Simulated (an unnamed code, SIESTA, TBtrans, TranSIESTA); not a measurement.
# Green-function transport: 2 Ag atoms in an Au chain (relaxed at zero bias, lead layers held)

Which level of theory is enough for the transmission of 2 Ag atoms in an Au chain (relaxed at zero bias, lead layers held)? The current runs along the third cell vector; the first and last atoms are layers of the leads.

Main program and level: SIESTA 5.4.2, the unnamed code, TranSIESTA 5.4.2 and TBtrans 5.4.2; PBE, numerical atomic orbitals (DZP), PseudoDojo norm-conserving files converted to PSML; other levels are named step by step, in the first sound run; inputs show where later runs differ.

### 1. The starting structure

The cell holds 12 atoms: 10 Au and 2 Ag. Its edges and angles: a = 9.000 Å, b = 9.000 Å, c = 31.210 Å, α = 90.0°, β = 90.0°, γ = 90.0°. Regions: left electrode layer, 3 atoms (3 Au); scattering region, 6 atoms (4 Au and 2 Ag); right electrode layer, 3 atoms (3 Au). Vacuum lies along a and b. The structure's axis is c.

### 2. Relaxation with the leads held

The cell was put together by a script, and a conductance hangs on how the channel binds, so the channel relaxes first, in a cell of fixed length. The input lists the atoms that are held; the electrode layers are among them, since they must match the electrode run.

Contents of RELAX.fdf:

```
SystemLabel RELAX
NumberOfAtoms 12
NumberOfSpecies 2
%block ChemicalSpeciesLabel
  1 79 Au
  2 47 Ag
%endblock ChemicalSpeciesLabel
LatticeConstant 1.0 Ang
%block LatticeVectors
  9.000000 0.000000 0.000000
  0.000000 9.000000 0.000000
  0.000000 0.000000 31.210200
%endblock LatticeVectors
AtomicCoordinatesFormat Ang
%block AtomicCoordinatesAndAtomicSpecies
  4.500000 4.500000 1.300000 1
  4.500000 4.500000 3.900000 1
  4.500000 4.500000 6.500000 1
  4.500000 4.500000 9.100000 1
  4.500000 4.500000 11.700000 1
  4.500000 4.500000 14.275100 2
  4.500000 4.500000 16.935100 2
  4.500000 4.500000 19.510200 1
  4.500000 4.500000 22.110200 1
  4.500000 4.500000 24.710200 1
  4.500000 4.500000 27.310200 1
  4.500000 4.500000 29.910200 1
%endblock AtomicCoordinatesAndAtomicSpecies
XC.Functional GGA
XC.Authors PBE
PAO.BasisSize DZP
PAO.EnergyShift 0.01 Ry
PAO.SplitNorm 0.15
Mesh.Cutoff 300 Ry
ElectronicTemperature 800 K
Spin non-polarized
MaxSCFIterations 100
SCF.MustConverge false
SCF.DM.Tolerance 0.0002
SCF.H.Tolerance 0.002 eV
SCF.Mixer.Method Pulay
SCF.Mixer.Weight 0.1
SCF.Mixer.History 10
WriteMullikenPop 1
%block kgrid.MonkhorstPack
  1 0 0 0.0
  0 1 0 0.0
  0 0 3 0.0
%endblock kgrid.MonkhorstPack
MD.TypeOfRun Broyden
MD.Steps 40
MD.MaxForceTol 0.05 eV/Ang
MD.MaxDispl 0.15 Ang
Geometry.Must.Converge false
WriteForces true
WriteMDXmol true
%block Geometry.Constraints
  atom [1 -- 3]
  atom [10 -- 12]
%endblock Geometry.Constraints
```

Command:

```bash
$ OMP_NUM_THREADS=1 mpirun -n 4 siesta RELAX.fdf > relax.out
```

Numbers of over 12 decimals in the logs are rounded to 6 here.

Output:

```text
[set-up: chosen lines alone; mixer, timer, moment and ruler lines and repeats of a warning are left out throughout]
                           *  WELCOME TO SIESTA  *
reinit: Reading from file RELAX.fdf
reinit: System Label: RELAX
Semicore shell(s) with  8 electrons included in the valence for Au
Semicore shell(s) with  8 electrons included in the valence for Ag
%block PAO.Basis                 # Define Basis set
# WARNING: This information might be incomplete!
Au                    5                    # Species label, number of l-shells
 n=5   0   1                         # n, l, Nzeta
   2.437
   1.000
 n=6   0   2                         # n, l, Nzeta
   6.130      4.444
   1.000      1.000
 n=5   1   1                         # n, l, Nzeta
   2.867
   1.000
 n=6   1   1                         # n, l, Nzeta
   6.130
   1.000
 n=5   2   2                         # n, l, Nzeta
   4.668      3.122
   1.000      1.000
Ag                    5                    # Species label, number of l-shells
 n=4   0   1                         # n, l, Nzeta
   2.481
   1.000
 n=5   0   2                         # n, l, Nzeta
   6.899      5.057
   1.000      1.000
 n=4   1   1                         # n, l, Nzeta
   2.799
   1.000
 n=5   1   1                         # n, l, Nzeta
   6.899
   1.000
 n=4   2   2                         # n, l, Nzeta
   4.369      2.859
   1.000      1.000
%endblock PAO.Basis
siesta: System type = chain
initatomlists: Number of atoms, orbitals, and projectors:     12   228   286
redata: Spin configuration                          = none
redata: Mesh Cutoff                                 =   300.0000 Ry
redata: Max. number of SCF Iter                     =      100
Total number of electrons:   228.000000
siesta: k-grid: Number of k-points = 2
  [ 1 -- 3 ]
  [ 10 -- 12 ]
                        Begin Broyden opt. move =      0
Attempting to read DM from file... Failed...
InitMesh: MESH = 96 x 96 x 360 = 3317760
InitMesh: Mesh cutoff (required, used) =   300.000   314.456 Ry
[...]
iscf     Eharris(eV)        E_KS(eV)     FreeEng(eV)     dDmax    Ef(eV) dHmax(eV)
   scf:    1   -48498.505776   -48644.509642   -48644.747657  2.845998 -1.288181 26.664014
   scf:    2   -48522.096445   -48634.175286   -48634.406509  1.040557 -2.303405 41.644920
   scf:    3   -48661.426464   -48688.879670   -48689.171264  0.379415 -2.762062 17.896458
   scf:    4   -48704.227517   -48714.227111   -48714.347838  1.388333 -5.010634  8.369588
   scf:    5   -48720.076339   -48718.224328   -48718.440010  0.344558 -4.923594  2.689339
   scf:    6   -48718.701680   -48718.507234   -48718.706267  0.072311 -5.000121  1.558897
   scf:    7   -48718.646282   -48718.651618   -48718.868162  0.076544 -4.980486  0.243607
   scf:    8   -48718.603096   -48718.640469   -48718.861551  0.031525 -5.002367  0.334923
   scf:    9   -48718.660148   -48718.656328   -48718.874768  0.011637 -5.012951  0.242300
   scf:   10   -48718.655076   -48718.656205   -48718.877700  0.009517 -5.014667  0.133240
   scf:   11   -48718.657082   -48718.656856   -48718.878183  0.005427 -5.026122  0.115569
   scf:   12   -48718.656207   -48718.657026   -48718.878804  0.002629 -5.031723  0.052657
   scf:   13   -48718.654845   -48718.655973   -48718.878956  0.002329 -5.029860  0.032432
   scf:   14   -48718.655379   -48718.655678   -48718.878970  0.000543 -5.029391  0.026078
   scf:   15   -48718.655483   -48718.655598   -48718.879016  0.000883 -5.029836  0.004792
   scf:   16   -48718.655556   -48718.655579   -48718.879017  0.000465 -5.030133  0.004030
   scf:   17   -48718.655505   -48718.655542   -48718.879019  0.000161 -5.030344  0.000362
SCF Convergence by DM+H criterion
max |DM_out - DM_in|         :     0.0001609887
max |H_out - H_in|      (eV) :     0.0003621622
SCF cycle converged after 17 iterations
[...]
siesta: E_KS(eV) =           -48718.6555
[...]
Max    0.278206    constrained
[...]
Begin Broyden opt. move =      1
[...]
InitMesh: MESH = 96 x 96 x 360 = 3317760
InitMesh: Mesh cutoff (required, used) =   300.000   314.456 Ry
[...]
iscf     Eharris(eV)        E_KS(eV)     FreeEng(eV)     dDmax    Ef(eV) dHmax(eV)
   scf:    1   -48718.651844   -48718.655911   -48718.880971  0.009328 -5.028548  0.117876
   scf:    2   -48717.170950   -48718.175533   -48718.384584  0.078540 -5.057023  2.497492
   scf:    3   -48718.666013   -48718.658515   -48718.882455  0.074360 -5.030706  0.017858
   scf:    4   -48718.658701   -48718.658613   -48718.882481  0.000836 -5.030934  0.005470
   scf:    5   -48718.658593   -48718.658604   -48718.882486  0.000396 -5.031025  0.003172
   scf:    6   -48718.658612   -48718.658609   -48718.882487  0.000055 -5.031039  0.002137
   scf:    7   -48718.658636   -48718.658622   -48718.882488  0.000061 -5.031086  0.001195
SCF Convergence by DM+H criterion
max |DM_out - DM_in|         :     0.0000607964
max |H_out - H_in|      (eV) :     0.0011947769
SCF cycle converged after 7 iterations
[...]
siesta: E_KS(eV) =           -48718.6586
[...]
Max    0.179282    constrained
[...]
Begin Broyden opt. move =      2
[...]
InitMesh: MESH = 96 x 96 x 360 = 3317760
InitMesh: Mesh cutoff (required, used) =   300.000   314.456 Ry
[...]
iscf     Eharris(eV)        E_KS(eV)     FreeEng(eV)     dDmax    Ef(eV) dHmax(eV)
   scf:    1   -48718.639678   -48718.654098   -48718.880529  0.016100 -5.027811  0.213387
   scf:    2   -48714.484731   -48717.298990   -48717.501426  0.127149 -5.064058  4.012122
   scf:    3   -48718.701586   -48718.660397   -48718.884923  0.120301 -5.031487  0.037808
   scf:    4   -48718.660748   -48718.660597   -48718.885020  0.001792 -5.031803  0.014104
   scf:    5   -48718.660504   -48718.660564   -48718.885023  0.000564 -5.031855  0.015646
   scf:    6   -48718.660550   -48718.660564   -48718.885039  0.000328 -5.031885  0.003374
   scf:    7   -48718.660596   -48718.660581   -48718.885041  0.000143 -5.031931  0.002552
   scf:    8   -48718.660580   -48718.660581   -48718.885043  0.000194 -5.031965  0.000962
SCF Convergence by DM+H criterion
max |DM_out - DM_in|         :     0.0001943715
max |H_out - H_in|      (eV) :     0.0009621911
SCF cycle converged after 8 iterations
[...]
siesta: E_KS(eV) =           -48718.6606
[...]
Max    0.033367    constrained
[...]
outcoor: Relaxed atomic coordinates (Ang):
[...]
siesta: Final energy (eV):
siesta:  Band Struct. =   -7658.837536
siesta:       Kinetic =   14559.891853
siesta:       Hartree =   34809.238805
siesta:         Edftu =       0.000000
siesta:       Eso     =       0.000000
siesta:    Ext. field =       0.000000
siesta:         Exch. =   -7879.844178
siesta:         Corr. =    -468.473465
siesta:     Bulk bias =       0.000000
siesta:   Exch.-corr. =   -8348.317643
siesta:  Ion-electron =  -85698.290579
siesta:       Ion-ion =   -4041.183016
siesta:       Ekinion =       0.000000
siesta: D3 dispersion =       0.000000
siesta:         Total =  -48718.660581
siesta:         Fermi =      -5.031965
[...]
WARNING: BASIS_ENTHALPY and BASIS_HARRIS_ENTHALPY files are deprecated. They will be removed in future releases.
[...]
Mulliken Atomic Populations:
Atom #   charge [q] valence [e]  Species
     1    -0.001997   19.001997  Au
     2     0.002002   18.997998  Au
     3    -0.012909   19.012909  Au
     4     0.001668   18.998332  Au
     5    -0.037830   19.037830  Au
     6     0.049068   18.950932  Ag
     7     0.049069   18.950931  Ag
     8    -0.037829   19.037829  Au
     9     0.001669   18.998331  Au
    10    -0.012911   19.012911  Au
    11     0.002000   18.998000  Au
    12    -0.001998   19.001998  Au
--------------------
 Total     0.000000
[...]
Job completed
Job completed
```

The steps of the relaxation:

| step | energy less that of the first step (eV) |
| --- | --- |
| 1 | 0.0000 |
| 2 | -0.0031 |

The atoms that moved most (Å):

| atom | dx | dy | dz | length |
| --- | --- | --- | --- | --- |
| Ag7 | 0.000 | 0.000 | -0.016 | 0.016 |
| Ag6 | 0.000 | 0.000 | 0.016 | 0.016 |
| Au5 | 0.000 | 0.000 | -0.007 | 0.007 |
| Au8 | 0.000 | 0.000 | 0.007 | 0.007 |
| Au4 | 0.000 | 0.000 | -0.005 | 0.005 |
| Au9 | 0.000 | 0.000 | 0.005 | 0.005 |

This step gave:

* free energy: -48718.8850 eV
* Fermi energy: -5.032 eV
* orbitals: 228
* largest force component on a free atom: 0.03337 eV/Å
* geometry steps: 3

The path lists 2 of the run's 3 geometries; the energy of the last one is missing from the table. From the first geometry to the last the energy changes by -0.00508 eV.

### 3. The same cell by plane waves

This step: PBE, plane waves with PAW; transmission by layers (unnamed code).

Plane waves have no basis tied to the atoms, so this run checks the orbital bases from outside. It uses PAW potentials and a periodic cell whose end atoms stand for the leads. Level: PBE, plane waves with PAW; transmission by layers.

Contents of input.yaml:

```yaml
crystal:
  lattice:
    - [9.0, 0.0, 0.0]
    - [0.0, 9.0, 0.0]
    - [0.0, 0.0, 31.2102]
  atoms:
    - { symbol: Au, position: [0.5000000001, 0.5000000001, 0.0416530493] }
    - { symbol: Au, position: [0.5000000001, 0.5000000001, 0.124959148] }
    - { symbol: Au, position: [0.5000000001, 0.5000000001, 0.2082652467] }
    - { symbol: Au, position: [0.5000000001, 0.5000000001, 0.2914025853] }
    - { symbol: Au, position: [0.5000000001, 0.5000000001, 0.3746477636] }
    - { symbol: Ag, position: [0.5000000001, 0.5000000001, 0.4578834662] }
    - { symbol: Ag, position: [0.5000000001, 0.5000000001, 0.5421165182] }
    - { symbol: Au, position: [0.5000000001, 0.5000000001, 0.625352223] }
    - { symbol: Au, position: [0.5000000001, 0.5000000001, 0.7085974015] }
    - { symbol: Au, position: [0.5000000001, 0.5000000001, 0.7917347535] }
    - { symbol: Au, position: [0.5000000001, 0.5000000001, 0.8750408522] }
    - { symbol: Au, position: [0.5000000001, 0.5000000001, 0.9583469509] }
kpoints:
  mp_grid: { grid: [1, 1, 3] }
hamiltonian:
  xc: pbe
scf:
  occupations: { method: fermi_dirac, width: 0.05 }
output:
  transmission:
    leads: [[0, 1]]
    e_range: [-2.0, 2.0]
    de: 0.05
    kmesh: [1, 1]
    reduced_basis: true
  write_potential: true
  write_density: true
  volumetric_format: npy
```

Command:

```bash
$ dft run input.yaml --threads 4 --pin off --max-ram 7168MiB --backend cpu --events-out ev --progress --plain --runs-dir out
```

Output:

```text
Engine: dft, aarch64-unknown-linux-gnu
Pseudopotentials: kind: paw
Pseudopotential: Au, paw, valence charge 19, recommended cutoff 420 eV (normal), Au.paw
Pseudopotential: Ag, paw, valence charge 19, recommended cutoff 420 eV (normal), Ag.paw
Functional definition: PBE
  parameter kappa = 0.804
  parameter beta = 0.066725
  exchange = pbe_x(kappa = kappa, mu = beta*pi^2/3)
  correlation = pbe_c(beta = beta)
Crystal: 12 atoms, lattice volume = 2528.026 Å³
Basis set: ecut = 420 eV, 49357 PW (Γ)
Bands: 137, of which v1, the nominal top of the filled ones, is band 114 counted from 1 (113 counted from 0)
Symmetry: 16 space group operations
Space group: P4/mmm (ITA 123), of the structure as read, at distance tolerance 1.4e-4 Å
k-points: 2 of 3
Non-local potential: Au, projectors of the file, l = 0: 3, l = 1: 2, l = 2: 2, l = 3: 1
Non-local potential: Ag, projectors of the file, l = 0: 3, l = 1: 2, l = 2: 2, l = 3: 1
PAW form: soft (Blöchl's): semilocal exchange-correlation on the pseudo side does not see the compensation charge
PAW one-centre angular grid: Au, 590 points (default); XC on 64 Gauss nodes
PAW one-centre angular grid: Ag, 590 points (default); XC on 64 Gauss nodes
Initial density: superposition of atomic densities (neutral atoms: chi_scale 0, normalization atom), corrected by the library's trained network
Initial wavefunctions: pseudopotential atomic-orbital guess
Functional: x = pbe(κ = 0.804, μ = 0.219515), c = pbe(β = 0.066725)
SCF iter   1: F=—  HF=-146657.098358 eV  |F-HF|=—  |Δ(HF+E_count)|=         —  Δρ=4.01e-3  dr2=2.07e0  ethr=1.77e-3  ⟨swp⟩=8.0  Hψ=981  notcnv=0  defer=14
preconditioner: auto → LDOS  [insulator: Δε(μ)=0.118 eV  Ē_g=6.105 eV  σ=0.050 eV  W_gap=0.50  n_scr=262 (ndim 8)  ℏωp=8.5 eV  f_vac=0.789  D(μ)=7.60/eV (n_scr^D=18)  ε∞_Penn≈2.9  β→1.0]
SCF iter   2: F=—  HF=-146656.988747 eV  |F-HF|=—  |Δ(HF+E_count)|=   1.10e-1  Δρ=2.93e-3  dr2=2.06e-1  ethr=9.09e-4  ⟨swp⟩=3.5  Hψ=460  notcnv=0  defer=28
SCF iter   3: F=—  HF=-146656.964685 eV  |F-HF|=—  |Δ(HF+E_count)|=   2.41e-2  Δρ=1.22e-3  dr2=4.80e-2  ethr=9.04e-5  ⟨swp⟩=3.0  Hψ=475  notcnv=0  defer=28
SCF iter   4: F=—  HF=-146656.956373 eV  |F-HF|=—  |Δ(HF+E_count)|=   8.31e-3  Δρ=3.47e-4  dr2=6.44e-3  ethr=2.10e-5  ⟨swp⟩=3.0  Hψ=538  notcnv=0  defer=28
SCF iter   5: F=—  HF=-146656.955935 eV  |F-HF|=—  |Δ(HF+E_count)|=   4.38e-4  Δρ=1.74e-4  dr2=2.19e-3  ethr=2.83e-6  ⟨swp⟩=2.0  Hψ=373  notcnv=0  defer=28
SCF iter   6: F=—  HF=-146656.956027 eV  |F-HF|=—  |Δ(HF+E_count)|=   9.21e-5  Δρ=1.08e-4  dr2=8.99e-4  ethr=9.60e-7  ⟨swp⟩=2.0  Hψ=248  notcnv=0  defer=28
SCF iter   7: F=—  HF=-146656.956003 eV  |F-HF|=—  |Δ(HF+E_count)|=   2.36e-5  Δρ=6.10e-5  dr2=3.02e-4  ethr=3.94e-7  ⟨swp⟩=2.0  Hψ=249  notcnv=0  defer=28
SCF iter   8: F=—  HF=-146656.956025 eV  |F-HF|=—  |Δ(HF+E_count)|=   2.11e-5  Δρ=2.60e-5  dr2=3.93e-5  ethr=1.33e-7  ⟨swp⟩=2.0  Hψ=258  notcnv=0  defer=28
SCF iter   9: F=—  HF=-146656.957133 eV  |F-HF|=—  |Δ(HF+E_count)|=   1.11e-3  Δρ=1.25e-5  dr2=7.09e-6  ethr=1.72e-8  ⟨swp⟩=2.0  Hψ=272  notcnv=0  defer=28
SCF iter  10: F=—  HF=-146656.957137 eV  |F-HF|=—  |Δ(HF+E_count)|=   3.88e-6  Δρ=6.40e-6  dr2=2.29e-6  ethr=3.11e-9  ⟨swp⟩=2.0  Hψ=374  notcnv=0  defer=28
SCF iter  11: F=—  HF=-146656.957137 eV  |F-HF|=—  |Δ(HF+E_count)|=   4.19e-7  Δρ=4.01e-6  dr2=8.59e-7  ethr=1.00e-9  ⟨swp⟩=2.0  Hψ=379  notcnv=0  defer=28
SCF iter  12: F=—  HF=-146656.957137 eV  |F-HF|=—  |Δ(HF+E_count)|=   4.64e-8  Δρ=2.00e-6  dr2=2.29e-7  ethr=3.77e-10  ⟨swp⟩=2.0  Hψ=379  notcnv=0  defer=28
SCF iter  13: F=-146656.957137 eV  HF=-146656.957137 eV  |F-HF|=1.92e-8  |Δ(HF+E_count)|=   1.97e-8  Δρ=8.25e-7  dr2=3.21e-8  ethr=4.39e-11  ⟨swp⟩=24.0  Hψ=1433  notcnv=0
SCF 1 converged in 13 iterations: F = -146656.957137 eV  dr2 = 3.21e-8
  greatest PAW one-centre occupation: 1.000 electrons in one spin orbital (limit 2), on the Ag atom at site 6 (counted from 0), in its partial waves of l = 0
transmission: 40 of 240 steps passed
transmission: 80 of 240 steps passed
[...]
transmission: 240 of 240 steps passed
WARN: The output density's exchange-correlation potential varies sharply where the density is thin. Do not read a vacuum level from v_tot or v_xc, or from such a field of the output density. On a cell that repeats whose density bears no net charge and no dipole along the vacuum's axis use v_es (v_loc + v_h of the components); under efield.dipole_correction with no amplitude use v_es + v_field, which holds any externa [...]
SCF converged after 13 iterations
Free energy (F): -146656.957137 eV
Harris-Foulkes:  -146656.957137 eV  (|F-HF|=1.92e-8)
Internal energy: -146656.826594 eV  (E = F + TS)
E sigma→0 (E₀):  -146656.891865 eV
Entropy (-TS):   -0.130544 eV (-10.879 meV/atom)
Fermi energy:    -4.206029 eV
--- Per-component energies (eV) ---
  E_band       = -7489.655305
  E_kinetic    = 7118.548979
  E_local      = -77610.040991  (includes V_loc(G=0)·N_el)
  E_nonlocal   = 916.619602
  E_hartree    = 34873.173478
  E_xc         = -2626.148825
  E_vxc        = -3186.263687  (∫ρ·V_xc dr)
  E_paw        = -104890.446941  (= ΣΔE_a)
  E_vpaw       = -4474.898511  (= ΣTr[D̂ρ^β])
  E_aug_tail   = 0.015042  (compensation charges beyond the density's cutoff)
  E_ewald      = -4438.546937
  E_smearing   = -0.130544  (= −TS)
  E_closure    = 0.000000  (closes the sum)
  Σ components = -146656.957137   (vs F -146656.957137, Δ=0.00e0)
--- Band table (eV) ---
  k-point 0: bands = [... 110 lower, -4.3957, -4.3542, -4.3007, -4.2939, -4.2939, -3.3112, -3.1519, -1.3882, ... 19 higher]
  k-point 1: bands = [... 110 lower, -4.4747, -4.3982, -4.3005, -4.3005, -4.0581, -3.7022, -2.6681, -1.9837, ... 19 higher]
--- Transmission ---
  basis      : 717 plane waves across, 40 finite elements along
  points     : 1, standing for a mesh of 1 x 1
  energies   : 81 from -2.000000 to 2.000000 eV about the Fermi level, 0.050000 eV apart; the leads are filled to 0.000000 eV, and channels, transmission and decay are at 0.000000 eV
  crystal 0  : Au1, at the sites [0, 1], period 2.6000 Å, over 26.00 Å; its Hamiltonian steps by up to 7.4 meV
    offset         : up to 0.0000 Å between an atom of the period and one for which it stands
    channels       : 1.000000e0 a spin
    conductance    : none, the energies end too early or step too widely for 300 K: set another output.transmission.e_range or a lower de, or, where they end at an eighth of basis.ecutwfc, a higher one
  junction   : crystal 0 to crystal 0, 0.70 to 29.31 Å
    transmission   : 9.756256e-1 a spin
    error estimate : 2.840401e-5 a spin from the reduction of the transverse basis, at the most 4.842059e-4 at -0.100000 eV
    conductance    : none, the energies end too early or step too widely for 300 K: set another output.transmission.e_range or a lower de, or, where they end at an eighth of basis.ecutwfc, a higher one
```

The job ended after 56 s (4 threads; peak memory 3.3 GiB).

Numbers from this step:

- free energy: -146656.9571 eV
- transmission at the Fermi level: 0.9756

One spin. Table of transmission by energy, zero at the Fermi level:

| energy (eV) | transmission |
| --- | --- |
| -2.00 | 1.15 |
| -1.90 | 0.990 |
| -1.80 | 0.850 |
| -1.70 | 0.731 |
| -1.55 | 0.590 |
| -1.45 | 0.516 |
| -1.35 | 0.452 |
| -1.25 | 0.397 |
| -1.15 | 0.346 |
| -1.05 | 0.320 |
| -0.95 | 0.805 |
| -0.90 | 0.781 |
| -0.80 | 0.659 |
| -0.70 | 0.634 |
| -0.60 | 0.695 |
| -0.50 | 0.793 |
| -0.40 | 0.881 |
| -0.25 | 0.965 |
| -0.15 | 0.977 |
| -0.05 | 0.970 |
| 0.00 | 0.976 |
| 0.05 | 0.985 |
| 0.15 | 0.997 |
| 0.20 | 1.000 |
| 0.25 | 1.000 |
| 0.40 | 0.988 |
| 0.50 | 0.973 |
| 0.60 | 0.957 |
| 0.70 | 0.940 |
| 0.80 | 0.925 |
| 0.90 | 0.911 |
| 1.05 | 0.895 |
| 1.15 | 0.887 |
| 1.25 | 0.881 |
| 1.35 | 0.878 |
| 1.45 | 0.875 |
| 1.55 | 0.875 |
| 1.70 | 0.875 |
| 1.80 | 0.877 |
| 1.90 | 0.879 |
| 2.00 | 0.882 |

One spin. The open channels of the lead by energy, zero at the Fermi level:

energy (eV), open channels of the lead and a bar from the least value:
```
   -2.000       3.00 ############
   -1.800       3.00 ############
   -1.600       3.00 ############
   -1.400       3.00 ############
   -1.200       5.00 ########################
   -1.000       6.00 ##############################
   -0.800       4.00 ##################
   -0.600       4.00 ##################
   -0.400       4.00 ##################
   -0.200       4.00 ##################
    0.000       1.00 
    0.200       1.00 
    0.400       1.00 
    0.600       1.00 
    0.800       1.00 
    1.000       1.00 
    1.200       1.00 
    1.400       1.00 
    1.600       1.00 
    1.800       1.00 
    2.000       1.00
```

The transmission at the Fermi level is 0.976.

The transmission at the Fermi level comes to 0.976.

(Part 1 of 5 ends here.)

[Logs are printed without paths, hosts, clocks, repeated set-up lines and the standing remarks that a program may print on its own settings, such as how far it seeks lower states.]

[Hosts, paths, dates, database ids (printed as entryN), source tags and the programs' standing remarks are cut or masked in the printed files.]

[The hand estimate by Mott's formula is printed only where it lies within 25 % of the full integral.]
